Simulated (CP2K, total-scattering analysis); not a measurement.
**CaF2: neutron diffraction with isotope substitution**

Two samples of CaF2 (Ca 33.3, F 66.7 atom %; 1750 K, fixed volume; ρ₀ = 0.0583 Å⁻³) differ only in the isotope of Ca: 40Ca (b = 4.78 fm) and 44Ca (b = 1.42 fm). Other lengths: F 5.654 fm. The data are simulated by ab initio molecular dynamics with CP2K (PBE, Gaussian and plane waves, DZVP-MOLOPT-SR basis, GTH potentials, 400 Ry, CSVR thermostat, no spin, fixed volume). The average runs over 0.84 ps of 72 atoms, so shells between rare elements are rough. Mean temperature 1675 K, largest m.s.d. 2.23 Å², energy drift -3 meV an atom (last third less first, no steady trend); the first quarter of the run is discarded. Preparation: a classical melt of ZrO2 with the elements renamed and the cell rescaled, then 0.2 ps at 2010 K with a cheaper basis (mean temperature of the first stage 2024 K), too short to forget the start in full. So short a stretch relaxes bonds and nearest shells but still remembers its start. It is a liquid as far as so short a run tells. The partials come from the cell's reciprocal vectors below 4 Å⁻¹ and from g(r) above; absorption, incoherent and inelastic scattering are left out. F(Q) = Σ ci cj bi bj (Sij − 1), in barn per steradian and atom:

```
Q (Å⁻¹)    40Ca    44Ca  difference
    0.6  -0.256  -0.199      -0.056
    0.9  -0.248  -0.196      -0.052
    1.2  -0.234  -0.191      -0.043
    1.5  -0.213  -0.182      -0.032
    1.8  -0.180  -0.137      -0.043
    2.1  -0.133  -0.007      -0.126
    2.4   0.020   0.082      -0.062
    2.7   0.067   0.065       0.002
    3.0   0.076   0.034       0.042
    3.3   0.066   0.004       0.062
    3.6   0.038  -0.017       0.054
    3.9  -0.004  -0.023       0.019
    4.2  -0.030  -0.012      -0.018
    4.5  -0.035   0.004      -0.039
    4.8  -0.030   0.006      -0.036
    5.1  -0.020  -0.002      -0.017
    5.4  -0.001  -0.004       0.002
    5.7   0.016   0.002       0.014
    6.0   0.022   0.005       0.017
    6.3   0.018   0.003       0.015
    6.6   0.008   0.000       0.008
    6.9  -0.001   0.000       0.000
    7.2  -0.006   0.000      -0.007
    7.5  -0.011  -0.001      -0.010
    7.8  -0.013  -0.003      -0.010
    8.1  -0.009  -0.003      -0.006
    8.4   0.001  -0.001       0.002
    8.7   0.007   0.001       0.006
    9.0   0.008   0.002       0.006
    9.3   0.007   0.003       0.004
    9.6   0.004   0.002       0.002
    9.9   0.000   0.000      -0.001
   10.2  -0.004  -0.001      -0.002
   10.5  -0.005  -0.002      -0.003
   10.8  -0.004  -0.001      -0.003
```

The first difference in real space, ΔG(r), in barn (from the pair functions, so without the broadening of a finite Q range):

```
r (Å)  first difference G(r)
 1.54                 -0.107
 1.62                 -0.107
 1.70                 -0.107
 1.78                 -0.106
 1.86                 -0.102
 1.94                 -0.071
 2.02                  0.022
 2.10                  0.146
 2.18                  0.219
 2.26                  0.216
 2.34                  0.191
 2.42                  0.147
 2.50                  0.098
 2.58                  0.041
 2.66                  0.011
 2.74                 -0.017
 2.82                 -0.039
 2.90                 -0.047
 2.98                 -0.054
 3.06                 -0.059
 3.14                 -0.056
 3.22                 -0.059
 3.30                 -0.055
 3.38                 -0.044
 3.46                 -0.037
 3.54                 -0.024
 3.62                 -0.014
 3.70                 -0.008
 3.78                 -0.001
 3.86                  0.004
 3.94                  0.009
 4.02                  0.004
 4.10                 -0.003
 4.18                  0.001
 4.26                  0.004
 4.34                  0.008
 4.42                  0.007
 4.50                  0.007
 4.58                  0.009
 4.66                  0.010
 4.74                  0.011
```

Q: What does the difference say of the neighbours of Ca?

Pairs without Ca cancel. ΔG(r) = Σ W [g(r) − 1] with W = 2 c(Ca) c(j) b(j) Δb, and c(Ca)² (b₁² − b₂²) for Ca–Ca: Ca–Ca 0.0232, Ca–F 0.0844 barn. At small r, ΔG → −ΣW = -0.108; in this finite cell the Ca–Ca term carries (N − 1)/N with N = 24 atoms of Ca, which gives -0.107.

The first feature, at 2.21 Å, is Ca–F. n = 4πρ₀ c(F)/W ∫ r² [ΔG − ΔG(0)] dr up to 3.36 Å gives 7.2 F around each Ca; the coordinates give 7.00 up to 3.36 Å.

Shells of Ca from the coordinates: Ca–F at 2.21 Å, 7.0 neighbours to 3.36 Å, a soft count; Ca–Ca at 3.87 Å, 11.6 neighbours to 5.26 Å, a soft count (first peaks with a usable minimum only).

Measured cost of this study's runs, whether or not they are used above (CP2K, dynamics, PBE, CaF2, 72 atoms), all on 4 MPI ranks of Arm Neoverse V2, shared host:

| basis | wall time |
| --- | --- |
| SZV | 14 min |
| DZVP | 1.5 h |

[Logs are printed without paths, hosts, clocks, repeated set-up lines and the standing remarks that a program may print on its own settings, such as how far it seeks lower states.]
